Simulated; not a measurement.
## Ionisation potential and electron affinity of HfS2/HfS2 (1T bilayer)

How far do hybrids and GW move each band edge of HfS2/HfS2 (1T bilayer) on an absolute scale?

Method: density functionals and G0W0, plane waves, PAW, Coulomb interaction cut off across the vacuum.

### 1. The structure

The cell holds 6 atoms: 2 Hf and 4 S. Cell: a = 3.570 Å, b = 3.570 Å, c = 40.500 Å, α = 90.0°, β = 90.0°, γ = 120.0°. Regions: layer 1 (HfS2), 3 atoms (1 Hf and 2 S); layer 2 (HfS2), 3 atoms (1 Hf and 2 S). Vacuum lies along c.

The structure was relaxed with PBEsol-D3(BJ). In the band run's own cell and settings the largest force is 0.08 eV/Å. The runs that relaxed it are not among those shown. Spin-orbit coupling is left out unless a step names it. The Coulomb interaction is cut off across the vacuum.

### 2. PBEsol, 6×6×1 mesh

The cheap functional maps the bands first; the places of the edges decide which points the dearer methods must see.

This step: DFT, PBEsol, plane waves, PAW; PAW set soft_1.

input.yaml

```yaml
crystal:
  lattice:
    - [3.5703808784, 0.0, 0.0]
    - [-1.7851904392, 3.0920405419, 0.0]
    - [0.0, 0.0, 40.5]
  atoms:
    - { symbol: Hf, position: [0.0, 0.0, 0.4290814333] }
    - { symbol: S, position: [0.3333333333, 0.6666666667, 0.4648810298] }
    - { symbol: S, position: [0.6666666667, 0.3333333333, 0.393216192] }
    - { symbol: Hf, position: [0.3333333333, 0.6666666667, 0.5709185667] }
    - { symbol: S, position: [0.6666666667, 0.3333333333, 0.606783808] }
    - { symbol: S, position: [0.0, 0.0, 0.5351189702] }
  periodic: [true, true, false]
kpoints:
  mp_grid: { grid: [6, 6, 1] }
  band_path:
    path:
      - [0, 0, 0]
      - [0.5, 0, 0]
      - [0.3333333333333, 0.3333333333333, 0]
      - [0, 0, 0]
    npoints: 10
hamiltonian:
  xc: pbesol
  pseudopotentials: { kind: paw, paw: { folder: soft_1 }, xc_functional: pbe }
scf:
  occupations: { method: fermi_dirac, width: 0.02 }
  n_extra_bands: 6
output:
  eigenvalues: true
  forces: true
  stress: true
  write_density: true
  write_potential: true
  elf: true
  volumetric_format: npy
```

On the command line:

```bash
dft run input.yaml --threads 8 --pin off --max-ram 17510MiB --backend cpu --events-out ev --progress --plain --runs-dir out
```

Numbers of over 12 decimals in the logs are rounded to 6 here.

Log:

```text
scf.n_extra_bands = 6 over 38 filled bands (N_el = 76.0): the run solves 44 bands
Engine: dft, aarch64-unknown-linux-gnu
Pseudopotentials: kind: paw
Pseudopotential: Hf, paw, valence charge 26, recommended cutoff 420 eV (normal), soft_1/Hf.paw
Pseudopotential: S, paw, valence charge 6, recommended cutoff 420 eV (normal), soft_1/S.paw
Functional definition: PBEsol
  exchange = pbesol_x
  correlation = pbesol_c
Crystal: 6 atoms, lattice volume = 447.110 Å³
Basis set: ecut = 420 eV, 8637 PW (Γ), exchange–correlation on 48×48×576 points (8 copies of the dense FFT grid, shifted against one another)
Bands: 44, of which v1, the nominal top of the filled ones, is band 38 counted from 1 (37 counted from 0)
Symmetry: 12 space group operations
Space group: P-3m1 (ITA 164), of the structure as read, at distance tolerance 7.6e-5 Å
k-points: 7 of 36
Non-local potential: Hf, projectors of the file, l = 0: 3, l = 1: 2, l = 2: 2, l = 3: 3
Non-local potential: S, projectors of the file, l = 0: 2, l = 1: 2, l = 2: 1
PAW form: soft (Blöchl's): semilocal exchange-correlation on the pseudo side does not see the compensation charge
PAW frozen core: Hf, regenerated for the run's functional, and the local potential with it (the file was generated under x = pbe(κ = 0.804, μ = 0.219515), c = pbe(β = 0.066725))
PAW frozen core: S, regenerated for the run's functional, and the local potential with it (the file was generated under x = pbe(κ = 0.804, μ = 0.219515), c = pbe(β = 0.066725))
PAW one-centre angular grid: Hf, 590 points (default); XC on 64 Gauss nodes
PAW one-centre angular grid: S, 110 points (default); XC on 64 Gauss nodes
Initial density: superposition of atomic densities (neutral atoms: chi_scale 0, normalization atom)
Initial wavefunctions: pseudopotential atomic-orbital guess
Functional: x = pbesol(κ = 0.804, μ = 0.123457), c = pbesol(β = 0.046)
SCF iter   1: F=—  HF=-34748.150851 eV  |F-HF|=—  |Δ(HF+E_count)|=         —  Δρ=2.71e-2  dr2=4.90e0  ethr=3.10e-3  ⟨swp⟩=14.3  Hψ=2068  notcnv=0
preconditioner: auto → Resta (q_TF=auto, 2.031 Å⁻¹)  ε∞=2.5  [insulator: Δε(μ)=1.642 eV  Ē_g=10.939 eV  σ=0.020 eV  W_gap=1.00  n_scr=26 (ndim 8)  ℏωp=13.6 eV  f_vac=0.699  D(μ)=0.00/eV (n_scr^D=0)  ε∞_Penn≈2.5  vacuum switching on, ρ_ref=8.7e-3 e/Å³]
SCF iter   2: F=—  HF=-34746.708792 eV  |F-HF|=—  |Δ(HF+E_count)|=    1.44e0  Δρ=1.06e-2  dr2=5.52e-1  ethr=3.10e-3  ⟨swp⟩=4.4  Hψ=785  notcnv=0  defer=12
SCF iter   3: F=—  HF=-34746.592576 eV  |F-HF|=—  |Δ(HF+E_count)|=   1.16e-1  Δρ=5.12e-3  dr2=1.05e-1  ethr=7.27e-4  ⟨swp⟩=3.3  Hψ=712  notcnv=0  defer=12
SCF iter   4: F=—  HF=-34746.581922 eV  |F-HF|=—  |Δ(HF+E_count)|=   1.07e-2  Δρ=2.13e-3  dr2=1.28e-2  ethr=1.39e-4  ⟨swp⟩=3.9  Hψ=656  notcnv=0  defer=12
SCF iter   5: F=—  HF=-34746.583644 eV  |F-HF|=—  |Δ(HF+E_count)|=   1.72e-3  Δρ=4.26e-4  dr2=3.93e-3  ethr=1.68e-5  ⟨swp⟩=3.0  Hψ=736  notcnv=0  defer=12
SCF iter   6: F=—  HF=-34746.583087 eV  |F-HF|=—  |Δ(HF+E_count)|=   5.57e-4  Δρ=2.30e-4  dr2=1.27e-3  ethr=5.18e-6  ⟨swp⟩=2.9  Hψ=635  notcnv=0  defer=12
SCF iter   7: F=—  HF=-34746.582978 eV  |F-HF|=—  |Δ(HF+E_count)|=   1.10e-4  Δρ=9.81e-5  dr2=4.29e-5  ethr=1.67e-6  ⟨swp⟩=3.4  Hψ=584  notcnv=0  defer=12
SCF iter   8: F=—  HF=-34746.583087 eV  |F-HF|=—  |Δ(HF+E_count)|=   1.09e-4  Δρ=3.76e-5  dr2=8.38e-6  ethr=5.64e-8  ⟨swp⟩=3.0  Hψ=710  notcnv=0  defer=12
SCF iter   9: F=—  HF=-34746.583095 eV  |F-HF|=—  |Δ(HF+E_count)|=   7.80e-6  Δρ=1.11e-5  dr2=4.61e-7  ethr=1.10e-8  ⟨swp⟩=2.9  Hψ=630  notcnv=0  defer=12
SCF iter  10: F=-34746.583095 eV  HF=-34746.583095 eV  |F-HF|=8.50e-9  |Δ(HF+E_count)|=   9.80e-8  Δρ=2.14e-6  dr2=2.65e-8  ethr=1.32e-10  ⟨swp⟩=29.3  Hψ=4091  notcnv=0
SCF 1 converged in 10 iterations: F = -34746.583095 eV  dr2 = 2.65e-8
[...]
NSCF: frozen V_eff on 31 k-points
WARN: The output density's exchange-correlation potential varies sharply where the density is thin. Do not read a vacuum level from v_tot or v_xc, or from such a field of the output density. On a cell that repeats whose density bears no net charge and no dipole along the vacuum's axis use v_es (v_loc + v_h of the components); under efield.dipole_correction with no amplitude use v_es + v_field, which holds any externa [...]
SCF converged after 10 iterations
Free energy (F): -34746.583095 eV
Harris-Foulkes:  -34746.583095 eV  (|F-HF|=8.50e-9)
Internal energy: -34746.583095 eV  (E = F + TS)
E sigma→0 (E₀):  -34746.583095 eV
Fermi energy:    -5.807374 eV
--- Per-component energies (eV) ---
  E_band       = -1573.314955
  E_kinetic    = 1236.299576
  E_local      = -332532.205955  (includes V_loc(G=0)·N_el)
  E_nonlocal   = 274.883206
  E_hartree    = 165226.157492
  E_xc         = -881.104697
  E_vxc        = -839.305640  (∫ρ·V_xc dr)
  E_paw        = -17523.441258  (= ΣΔE_a)
  E_vpaw       = -165.254179  (= ΣTr[D̂ρ^β])
  E_aug_tail   = 0.000175  (compensation charges beyond the density's cutoff)
  E_ewald      = 149450.078456
  E_core_change = 2.749910  (= ΣΔE_core)
  E_smearing   = -0.000000  (= −TS)
  E_closure    = 0.000000  (closes the sum)
  Σ components = -34746.583095   (vs F -34746.583095, Δ=0.00e0)
--- Forces (eV/Å), atoms counted from 1 ---
  atom   1  Hf     0.00000000     0.00000000    -0.07655516
  atom   2  S      0.00000000     0.00000000    -0.02835292
  atom   3  S      0.00000000    -0.00000000    -0.05797726
  atom   4  Hf    -0.00000000    -0.00000000     0.07655516
  atom   5  S      0.00000000     0.00000000     0.05797726
  atom   6  S      0.00000000    -0.00000000     0.02835292
  max |Σ_I F_I| component: 1.45e-18 eV/Å
--- 2D stress c σ (N/m, compression-positive) ---
        2.231118       0.000000       0.000000
        0.000000       2.231118       0.000000
        0.000000       0.000000       0.000000
  P = ½ c Tr σ = 2.2311 N/m
--- Band table (eV; the first three rows and the last of 7) ---
  k-point 0: bands = [... 34 lower, -6.3063, -6.3063, -6.2011, -6.2011, -4.3123, -4.3123, -4.2882, -4.2882, ... 2 higher]
  k-point 1: bands = [... 34 lower, -7.0609, -6.9543, -6.8292, -6.5080, -4.5386, -4.3809, -3.5024, -3.4290, ... 2 higher]
  k-point 2: bands = [... 34 lower, -7.4203, -7.3445, -7.2710, -7.1899, -5.1873, -4.8560, -2.5379, -2.4625, ... 2 higher]
  k-point 6: bands = [... 34 lower, -8.2958, -8.2636, -7.8636, -7.8636, -3.4943, -3.4943, -2.8266, -2.6652, ... 2 higher]
```

Wall time 4.9 s (8 threads of Arm Neoverse V1, shared host); peak memory 1.2 GiB.

Numbers from this step:

```yaml
filled_bands: 38
gap: 0.7954 eV
valence_top_at: Γ
conduction_bottom_at: M
least_direct_gap: 1.845 eV
cell_height: 40.5 Å
thickness_between_outer_atoms: 8.649 Å
ionisation_potential_top_face: 6.201 eV
electron_affinity_top_face: 5.406 eV
```

The gap is indirect, with the least direct gap 1.05 eV higher.

The planar mean of the electrostatic potential energy by height above the sheet's middle:

height above the sheet's middle (Å), planar mean of the electrostatic potential energy (eV) and a bar from the least value:
```
       -8        0.0 ##############################
       -7        0.0 ##############################
       -6       -0.2 ##############################
       -5       -5.0 ####################
       -4      -12.7 #####
       -3      -15.1 
       -2      -12.6 #####
       -1       -8.9 ############
        0       -0.9 ############################
        1       -8.9 ############
        2      -12.6 #####
        3      -15.1 
        4      -12.7 #####
        5       -5.0 ####################
        6       -0.2 ##############################
        7        0.0 ##############################
        8        0.0 ##############################
```

### 3. HSE06, 6×6×1 mesh

HSE06 mixes in a quarter of exact exchange at short range. Exchange couples all pairs of k points, which makes a full band path dear, so levels are read on the mesh and at chosen points.

This step: DFT, HSE06, plane waves, PAW; PAW set soft_1.

input.yaml

```yaml
crystal:
  lattice:
    - [3.5703808784, 0.0, 0.0]
    - [-1.7851904392, 3.0920405419, 0.0]
    - [0.0, 0.0, 40.5]
  atoms:
    - { symbol: Hf, position: [0.0, 0.0, 0.4290814333] }
    - { symbol: S, position: [0.3333333333, 0.6666666667, 0.4648810298] }
    - { symbol: S, position: [0.6666666667, 0.3333333333, 0.393216192] }
    - { symbol: Hf, position: [0.3333333333, 0.6666666667, 0.5709185667] }
    - { symbol: S, position: [0.6666666667, 0.3333333333, 0.606783808] }
    - { symbol: S, position: [0.0, 0.0, 0.5351189702] }
  periodic: [true, true, false]
kpoints:
  mp_grid: { grid: [6, 6, 1] }
  band_path:
    path: [[0.0, 0.0, 0.0], [0.5, 0.0, 0.0], [0.3333333333, 0.3333333333, 0.0]]
    npoints: 1
hamiltonian:
  xc: hse06
  pseudopotentials: { kind: paw, paw: { folder: soft_1 } }
scf:
  occupations: { method: fixed }
  n_extra_bands: 6
output:
  eigenvalues: true
```

Log:

```text
[...]
davidson cushion auto → on  (no smearing: the cushion is to keep the highest requested band from converging to the state above it; pin scf.eigensolver.cushion to override)
Crystal: 6 atoms, lattice volume = 447.110 Å³
Basis set: ecut = 420 eV, 8637 PW (Γ)
Bands: 44, of which v1, the nominal top of the filled ones, is band 38 counted from 1 (37 counted from 0)
[... 1 set-up line left out ...]
[...]
k-points: 7 of 36
[...]
iter 1 solved again at ethr=7.38e-3 eV; its pass at ethr=1.00e-1 eV (dr2=5.61e0 eV) is discarded
[...]
SCF iter   8: F=-35061.877562 eV  HF=-35061.877572 eV  |F-HF|=1.03e-5  |Δ(HF+E_count)|=   7.41e-5  Δρ=4.57e-5  dr2=1.42e-5  ethr=4.35e-7  ⟨swp⟩=3.9  Hψ=890  notcnv=0
SCF 1 stopped early in 8 iterations: F = -35061.877562 eV  dr2 = 1.42e-5
[...]
NSCF: frozen V_eff on 3 k-points
hybrid SCF converged: 2 outer / 12 inner (+8 warm-up), last move |dexx| = 3.33e-6 eV, tail = 2.10e-7 eV
Stability not checked: this state was not tested for a lower state beside it, because the functional holds exact exchange (a hybrid, or Hartree-Fock), whose exchange loop this test does not read (fock_operator; see scf.lower_state_search)
Free energy (F): -35065.198126 eV
Frozen-core exchange: fock
[...]
Internal energy: -35065.198126 eV  (E = F + TS)
E sigma→0 (E₀):  -35065.198126 eV
Fermi energy:    -6.848570 eV
[...]
--- Band table (eV; the first three rows and the last of 7) ---
  k-point 0: bands = [... 34 lower, -6.9611, -6.9611, -6.8486, -6.8486, -3.9239, -3.9239, -3.8987, -3.8987, ... 2 higher]
  k-point 1: bands = [... 34 lower, -7.7623, -7.6176, -7.4814, -7.1690, -4.1879, -4.0232, -3.0727, -2.9987, ... 2 higher]
  k-point 2: bands = [... 34 lower, -8.1769, -8.0640, -8.0167, -7.9239, -4.9026, -4.5497, -1.9881, -1.9046, ... 2 higher]
  k-point 6: bands = [... 34 lower, -9.1358, -9.1023, -8.6924, -8.6924, -3.0250, -3.0250, -2.3196, -2.1533, ... 2 higher]
  the weakly bound empty levels are not read free of the cell's end (exact_exchange)
```

Elapsed: 72 s, on 8 threads; peak memory 7.1 GiB; 8.5 min of CPU time.

Numbers from this step:

```yaml
gap: 1.688 eV
valence_top_at: Γ
conduction_bottom_at: M
least_direct_gap: 2.876 eV
cell_height: 40.5 Å
thickness_between_outer_atoms: 8.649 Å
ionisation_potential_top_face: 6.849 eV
electron_affinity_top_face: 5.161 eV
exact_exchange_fraction: 0.25
```

The gap stands +0.89 eV against PBEsol.

### 4. G0W0@PBEsol, 304 bands, 6×6×1 mesh

G0W0 replaces the xc potential by the self-energy, built once from these orbitals. Only a window of levels is corrected, while the sums run over the empty bands that the input names. This step takes PAW set soft_1 files.

This step: G0W0 on PBEsol, plane waves, PAW; PAW set soft_1.

input.yaml: that of step 3 with these lines changed.

```diff
@@ -15,12 +15,12 @@
   mp_grid: { grid: [6, 6, 1] }
-  band_path:
-    path: [[0.0, 0.0, 0.0], [0.5, 0.0, 0.0], [0.3333333333, 0.3333333333, 0.0]]
-    npoints: 1
 hamiltonian:
-  xc: hse06
-  pseudopotentials: { kind: paw, paw: { folder: soft_1 } }
+  xc: pbesol
+  pseudopotentials: { kind: paw, paw: { folder: soft_1 }, xc_functional: pbe }
 scf:
   occupations: { method: fixed }
-  n_extra_bands: 6
-output:
-  eigenvalues: true
+gw:
+  n_empty_bands: 266
+  ecut_chi: 41
+  qp_bands: [v2, c2]
+  qp_kpoints: band_edges
+  screening: { model: contour_deformation }
```

Log:

```text
[...]
Crystal: 6 atoms, lattice volume = 447.110 Å³
Basis set: ecut = 420 eV, 8637 PW (Γ)
Bands: 46, of which v1, the nominal top of the filled ones, is band 38 counted from 1 (37 counted from 0)
[... 1 set-up line left out ...]
[...]
k-points: 7 of 36
[...]
1    40     -4.3805   -10.6886    -4.0570   -15.6832  0.7414    -3.4089    -3.4428  root
[...]
3    37     -7.4262   -18.6159     2.6152   -15.7614  0.7260    -7.6674    -7.6655  root
     3    38     -7.2503   -18.7408     2.5633   -15.9611  0.7301    -7.4682    -7.4667  root
     3    39     -5.4053   -10.2969    -3.4008   -14.4939  0.7495    -4.5890    -4.6091  root
     3    40     -5.0547   -10.5556    -3.6243   -15.0428  0.7443    -4.1657    -4.1918  root
[key lines of the parts left out:]
SCF converged after 11 iterations
Free energy (F): -34746.583194 eV
Fermi energy:    -6.200678 eV
```

Run time: 62 s. Hardware: 8 threads; peak memory 3.3 GiB.

Numbers from this step:

- bands summed: 304
- plane waves in the screening matrix: 241
- G0W0 gap on the mesh: 1.697 eV
- k of the valence top: 0, 0, 0
- k of the conduction bottom: 0, -0.5, 0
- starting gap on the mesh: 0.7954 eV
- least direct G0W0 gap on the computed points: 2.858 eV

The gap on the mesh goes from 0.80 eV to 1.70 eV, a correction of +0.90 eV. Between the two edge states, bare exchange in place of the xc potential would open the gap by 6.40 eV, and correlation takes back 5.49 eV.

### 5. G0W0@PBEsol, 697 bands, 6×6×1 mesh

Another rung: the empty bands reach about as high as the screening cutoff, so the two stay in balance.

input.yaml: that of step 4 with these lines changed.

```diff
@@ -20,5 +20,6 @@
   occupations: { method: fixed }
+  convergence: { dr2_threshold: 1.0e-10 }
 gw:
-  n_empty_bands: 266
-  ecut_chi: 41
+  n_empty_bands: 659
+  ecut_chi: 75.0
   qp_bands: [v2, c2]
```

Log:

```text
[...]
Crystal: 6 atoms, lattice volume = 447.110 Å³
Basis set: ecut = 420 eV, 8637 PW (Γ)
Bands: 46, of which v1, the nominal top of the filled ones, is band 38 counted from 1 (37 counted from 0)
[... 1 set-up line left out ...]
[...]
k-points: 7 of 36
[...]
1    40     -4.3804   -10.6886    -4.2965   -15.6832  0.7356    -3.6650    -3.6823  root
[...]
3    37     -7.4262   -18.6159     2.3553   -15.7614  0.7185    -7.9346    -7.9253  root
     3    38     -7.2503   -18.7408     2.2934   -15.9611  0.7226    -7.7447    -7.7365  root
     3    39     -5.4052   -10.2969    -3.6170   -14.4939  0.7439    -4.8159    -4.8254  root
     3    40     -5.0547   -10.5556    -3.8546   -15.0428  0.7384    -4.4094    -4.4220  root
[key lines of the parts left out:]
SCF converged after 14 iterations
Free energy (F): -34746.583194 eV
Fermi energy:    -6.200649 eV
```

Elapsed: 5.2 min, on 8 threads; peak memory 8.7 GiB.

Numbers from this step:

```yaml
bands_summed: 697
plane_waves_in_the_screening_matrix: 711
g0w0_gap_on_the_mesh: 1.781 eV
k_of_the_valence_top: 0, 0, 0
k_of_the_conduction_bottom: 0, -0.5, 0
starting_gap_on_the_mesh: 0.7954 eV
least_direct_g0w0_gap_on_the_computed_points: 2.911 eV
```

Against the run with 6×6×1 mesh, 266 empty bands, screening to 41 eV, PAW set soft_1 files, the gap moves by +0.08 eV.

### 6. Edges on one scale

Energies in eV below the vacuum level of the top face. Times are wall times on 8 threads of Arm Neoverse V1, shared host, good to a factor of about two.

```csv
level,mesh,ionisation potential,electron affinity,difference,time
PBEsol,6×6×1,6.20,5.41,0.80,4.9 s
HSE06,6×6×1,6.85,5.16,1.69,72 s
"G0W0@PBEsol, 304 bands",6×6×1,6.31,4.61,1.70,62 s
"G0W0@PBEsol, 697 bands",6×6×1,6.61,4.83,1.78,5.2 min
```

### 7. Summary of results

```json
{
 "PBEsol": "IP 6.20 eV, EA 5.41 eV",
 "HSE06": "IP 6.85 eV, EA 5.16 eV",
 "G0W0@PBEsol, 697 bands (short of the band limit)": "IP 6.61 eV, EA 4.83 eV",
 "estimated G0W0 limit": "IP 6.84 eV, EA 4.99 eV",
 "known limits": "not at the basis limit; coarse mesh for a sheet; no spin-orbit coupling"
}
```

From 304 to 697 bands the ionisation potential grows by +0.30 eV while the gap changes by +0.08 eV. A line in one over the bands estimates limits of 6.84 eV and 4.99 eV. Against PBEsol, G0W0 at that limit moves the valence edge by −0.64 eV and the conduction edge by +0.41 eV. Absolute G0W0 levels, the valence edge above all, usually converge more slowly with bands than the gap, and all values hold for this one mesh. The mesh in the plane is coarse for a sheet; gap and any exciton binding can still move on denser ones. The many-body steps are scalar-relativistic: spin-orbit coupling is not in them.

[Paths, hosts, dates, memory and timing lines, banners, echoed tables and standing remarks are left out of the program output.]

[Logs are printed without paths, hosts, clocks, repeated set-up lines and the standing remarks that a program may print on its own settings, such as how far it seeks lower states.]

[Runs of the session that timed out or met a known fault of the program may be left out.]

[Cells called generated may have been cut or substituted from an entry of the Crystallography Open Database or the Materials Project.]

[Hosts, paths, dates, database ids (printed as entryN), source tags and the programs' standing remarks are cut or masked in the printed files.]
